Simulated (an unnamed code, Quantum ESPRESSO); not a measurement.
# STM maps of 1T-SbTeI, 1 layer, part 5 of 5

Wanted: constant-height and constant-current maps of 1T-SbTeI, 1 layer.

Quantum ESPRESSO 7.5; plane-wave DFT, PBE, GBRV ultrasoft pseudopotentials; geometry and cross-check by the unnamed code with PAW datasets.

So far. Step 2 (Geometry from the unnamed code): The relaxation lowers the energy by 190 meV an atom. Step 4 (Electrostatic potential): The vacuum slopes by 38 meV/Å, alike on both sides: the field of the images of an uncorrected polar slab, so these levels are no clean work functions.

**11. SCF with pw.x, with smearing = mv, degauss = 0.05 and nosym = True**

How much does a setting matter? One run is repeated with a change.

Level of this step: plane-wave DFT, PBE, GBRV ultrasoft pseudopotentials (Quantum ESPRESSO 7.5).

File scf.w0.in:

```
&control
  prefix = 'scf.w0'
  outdir = './out'
  pseudo_dir = './pseudo'
  calculation = 'scf'
  tprnfor = .true.
/
&system
  ibrav = 0
  nat = 3
  ntyp = 3
  ecutwfc = 40
  ecutrho = 200
  occupations = 'smearing'
  smearing = 'mv'
  degauss = 0.05
  nosym = .true.
/
&electrons
  conv_thr = 1e-07
  mixing_beta = 0.4
  electron_maxstep = 120
  mixing_mode = 'local-TF'
/
ATOMIC_SPECIES
  I   126.9045  i_pbe_v1.uspp.F.UPF
  Sb  121.7600  sb_pbe_v1.4.uspp.F.UPF
  Te  127.6000  te_pbe_v1.uspp.F.UPF
CELL_PARAMETERS angstrom
  4.27724999997864 0.00000000000000 0.00000000000000
  -2.13862499998932 3.70420715831850 0.00000000000000
  0.00000000000000 0.00000000000000 19.12743055540000
ATOMIC_POSITIONS crystal
  I   0.666666666667 0.333333333333 0.400010815153
  Sb  0.000000000000 0.000000000000 0.507438275782
  Te  0.333333333333 0.666666666667 0.596126898065
K_POINTS automatic
  6 6 1 0 0 0
```

On the command line:

```console
> OMP_NUM_THREADS=1 mpirun -n 2 pw.x -nk 2 -in scf.w0.in > scf.w0.out
```

Log:

```text
[banner, memory and clock lines left out]
Program PWSCF v.7.5 starts
[citation notice left out]

[...]
bravais-lattice index     =            0
     lattice parameter (alat)  =       8.0828  a.u.
     unit-cell volume          =    2045.0934 (a.u.)^3
     number of atoms/cell      =            3
     number of atomic types    =            3
     number of electrons       =        28.00
     number of Kohn-Sham states=           18
     kinetic-energy cutoff     =      40.0000  Ry
     charge density cutoff     =     200.0000  Ry
     scf convergence threshold =      1.0E-07
     mixing beta               =       0.4000
     number of iterations used =            8  local-TF  mixing
     Exchange-correlation= SLA  PW   PBE  PBE
                           (   1   4   3   4   0   0   0)

[...]
PseudoPot. # 1 for I  read from file:
     ./pseudo/i_pbe_v1.uspp.F.UPF
     Pseudo is Ultrasoft + core correction, Zval =  7.0
     Generated by new atomic code, or converted to UPF format
     Using radial grid of  893 points,  6 beta functions with:
                l(1) =   0
                l(2) =   0
                l(3) =   1
                l(4) =   1
                l(5) =   2
                l(6) =   2
     Q(r) pseudized with  8 coefficients,  rinner =    1.500   1.500   1.500
                                                       1.500   1.500

     PseudoPot. # 2 for Sb read from file:
     ./pseudo/sb_pbe_v1.4.uspp.F.UPF
     Pseudo is Ultrasoft + core correction, Zval = 15.0
     Generated by new atomic code, or converted to UPF format
     Using radial grid of  891 points,  6 beta functions with:
                l(1) =   0
                l(2) =   0
                l(3) =   1
                l(4) =   1
                l(5) =   2
                l(6) =   2
     Q(r) pseudized with  8 coefficients,  rinner =    1.350   1.350   1.350
                                                       1.350   1.350

     PseudoPot. # 3 for Te read from file:
     ./pseudo/te_pbe_v1.uspp.F.UPF
     Pseudo is Ultrasoft + core correction, Zval =  6.0
     Generated by new atomic code, or converted to UPF format
     Using radial grid of  891 points,  5 beta functions with:
                l(1) =   0
                l(2) =   0
                l(3) =   1
                l(4) =   1
                l(5) =   2
     Q(r) pseudized with  6 coefficients,  rinner =    1.800   1.800   1.800
                                                       1.800   1.800

     atomic species   valence    mass     pseudopotential
     I                 7.00   126.90450     I ( 1.00)
     Sb               15.00   121.76000     Sb( 1.00)
     Te                6.00   127.60000     Te( 1.00)

     No symmetry found

[...]
number of k points=    20  Marzari-Vanderbilt smearing, width (Ry)=  0.0500
[...]
Dense  grid:    97651 G-vectors     FFT dimensions: (  40,  40, 180)

     Smooth grid:    69961 G-vectors     FFT dimensions: (  36,  36, 150)

     Check: negative core charge=   -0.000001

     Initial potential from superposition of free atoms

     starting charge      26.9997, renormalised to      28.0000

     negative rho (up, down):  2.928E-04 0.000E+00
     Starting wfcs are   17 randomized atomic wfcs +    1 random wfcs

     Self-consistent Calculation

     iteration #  1     ecut=    40.00 Ry     beta= 0.40
     Davidson diagonalization with overlap
     ethr =  1.00E-02,  avg # of iterations =  5.4
     Minimization algorithm failed to find Fermi energy: reverting to bisection
     Possible cause: smearing is larger than the electronic band-gap.

     negative rho (up, down):  2.273E-06 0.000E+00

     total energy              =    -277.22910119 Ry
     estimated scf accuracy    <       0.44657542 Ry

     iteration #  2     ecut=    40.00 Ry     beta= 0.40
[...]
Minimization algorithm failed to find Fermi energy: reverting to bisection
     Possible cause: smearing is larger than the electronic band-gap.

     negative rho (up, down):  2.628E-05 0.000E+00

[...]
total energy              =    -277.10297174 Ry
     estimated scf accuracy    <       0.23610827 Ry

     iteration #  3     ecut=    40.00 Ry     beta= 0.40
[...]
Minimization algorithm failed to find Fermi energy: reverting to bisection
     Possible cause: smearing is larger than the electronic band-gap.

     negative rho (up, down):  6.536E-07 0.000E+00

[...]
total energy              =    -277.14800351 Ry
     estimated scf accuracy    <       0.01004281 Ry

     iteration #  4     ecut=    40.00 Ry     beta= 0.40
[...]
Minimization algorithm failed to find Fermi energy: reverting to bisection
     Possible cause: smearing is larger than the electronic band-gap.

     negative rho (up, down):  3.876E-08 0.000E+00

[...]
total energy              =    -277.14672348 Ry
     estimated scf accuracy    <       0.00384493 Ry

     iteration #  5     ecut=    40.00 Ry     beta= 0.40
[...]
Minimization algorithm failed to find Fermi energy: reverting to bisection
     Possible cause: smearing is larger than the electronic band-gap.

     negative rho (up, down):  1.104E-08 0.000E+00

[...]
total energy              =    -277.14715511 Ry
     estimated scf accuracy    <       0.00037005 Ry

     iteration #  6     ecut=    40.00 Ry     beta= 0.40
[...]
Minimization algorithm failed to find Fermi energy: reverting to bisection
     Possible cause: smearing is larger than the electronic band-gap.

[...]
total energy              =    -277.14716079 Ry
     estimated scf accuracy    <       0.00022810 Ry

[...]
iteration # 10     ecut=    40.00 Ry     beta= 0.40
[...]
Minimization algorithm failed to find Fermi energy: reverting to bisection
     Possible cause: smearing is larger than the electronic band-gap.

     negative rho (up, down):  1.796E-04 0.000E+00

[...]
total energy              =    -277.14722177 Ry
     estimated scf accuracy    <       0.00000122 Ry

     iteration # 11     ecut=    40.00 Ry     beta= 0.40
[...]
Minimization algorithm failed to find Fermi energy: reverting to bisection
     Possible cause: smearing is larger than the electronic band-gap.

     negative rho (up, down):  1.518E-04 0.000E+00

[...]
total energy              =    -277.14722199 Ry
     estimated scf accuracy    <       0.00000050 Ry

     iteration # 12     ecut=    40.00 Ry     beta= 0.40
[...]
Minimization algorithm failed to find Fermi energy: reverting to bisection
     Possible cause: smearing is larger than the electronic band-gap.

     negative rho (up, down):  2.011E-04 0.000E+00

[...]
total energy              =    -277.14722199 Ry
     estimated scf accuracy    <       0.00000011 Ry

     iteration # 13     ecut=    40.00 Ry     beta= 0.40
[...]
Minimization algorithm failed to find Fermi energy: reverting to bisection
     Possible cause: smearing is larger than the electronic band-gap.

     negative rho (up, down):  1.816E-04 0.000E+00

[...]
End of self-consistent calculation

          k = 0.0000 0.0000 0.0000 (  8743 PWs)   bands (ev):

   -30.6527 -30.6476 -30.6476 -30.6455 -30.6455 -14.1307 -12.9739  -8.9078
    -3.5728  -2.8283  -2.8283  -2.2338  -2.2338  -2.0049  -0.2513   0.3288
     0.3288   3.0656

          k = 0.0000 0.1925 0.0000 (  8704 PWs)   bands (ev):

   -30.6521 -30.6478 -30.6473 -30.6460 -30.6447 -13.9577 -12.8262  -9.0762
    -4.2512  -3.5556  -3.3154  -2.9863  -2.2382  -1.5359   0.0933   0.7012
     0.9771   3.3830

[...]
the Fermi energy is    -1.3139 ev

!    total energy              =    -277.14722199 Ry
     estimated scf accuracy    <       0.00000006 Ry
     smearing contrib. (-TS)   =       0.01975684 Ry
     internal energy E=F+TS    =    -277.16697882 Ry

     The total energy is F=E-TS. E is the sum of the following terms:
     one-electron contribution =    -681.02242564 Ry
     hartree contribution      =     345.74676224 Ry
     xc contribution           =    -106.78908842 Ry
     ewald contribution        =     164.89777300 Ry

     convergence has been achieved in  13 iterations

     negative rho (up, down):  1.816E-04 0.000E+00

     Forces acting on atoms (cartesian axes, Ry/au):

     atom    1 type  1   force =     0.00000054   -0.00000062    0.00293869
     atom    2 type  2   force =    -0.00000098    0.00000123   -0.00060425
     atom    3 type  3   force =     0.00000045   -0.00000061   -0.00233445

     Total force =     0.003801     Total SCF correction =     0.000514
     SCF correction compared to forces is large: reduce conv_thr to get better values

[...]
```

The changed values were drawn from a wide range, not chosen for quality; the comparison shows what they did here together.

Beside the run it was changed from:

| quantity | this run | unchanged run | difference |
| --- | --- | --- | --- |
| free energy (eV) | -3770.780 | -3770.880 | 0.10 |
| SCF iterations | 13 | 13 |  |

The free energy moves by +33 meV an atom.

The free energy holds the smearing's entropy term, so it moves with degauss by construction.

**12. What came out**

| Property | Result |
| --- | --- |
| corrugation, -1 to 0 eV, current set at 3.5 Å | 0.57 Å |
| corrugation, 0 to 1 eV, current set at 2.5 Å | 0.13 Å |
| corrugation, 0 to 1 eV, current set at 3.5 Å | 0.06 Å |
| corrugation, 0 to 2.2 eV, current set at 2.5 Å | 0.65 Å |
| corrugation, 0 to 2.2 eV, current set at 3.5 Å | 0.27 Å |

**Reading.** The largest range of heights, 0.65 Å, belongs to the window 0 to 2.2 eV. For filled states (-1 to 0 eV) the brightest point lies 0.1 Å, in the plane, from a top Te atom, and the map's contrast (largest over least) is 10. For empty states (0 to 1 eV) the brightest point lies 0.1 Å, in the plane, from a top Te atom, and the map's contrast (largest over least) is 1.2. Corrugations from the two codes differ by at most 0.11 Å; the cause was not traced. The images are Tersoff-Hamann maps for an s-wave tip at heights below those of a real microscope, with no tip-induced band bending. Spin-orbit coupling is left out; depending on the atoms that carry the levels of interest, it can split and shift them by tens to hundreds of meV.

[Logs are printed without paths, hosts, clocks, repeated set-up lines and the standing remarks that a program may print on its own settings, such as how far it seeks lower states.]

[Hosts, paths, dates, database ids (printed as entryN), source tags and the programs' standing remarks are cut or masked in the printed files.]

[Maps of the electrostatic potential energy from the unnamed code leave out the sawtooth potential of an applied field or a dipole correction, so their vacuum need not be flat; planar profiles and work functions include it.]
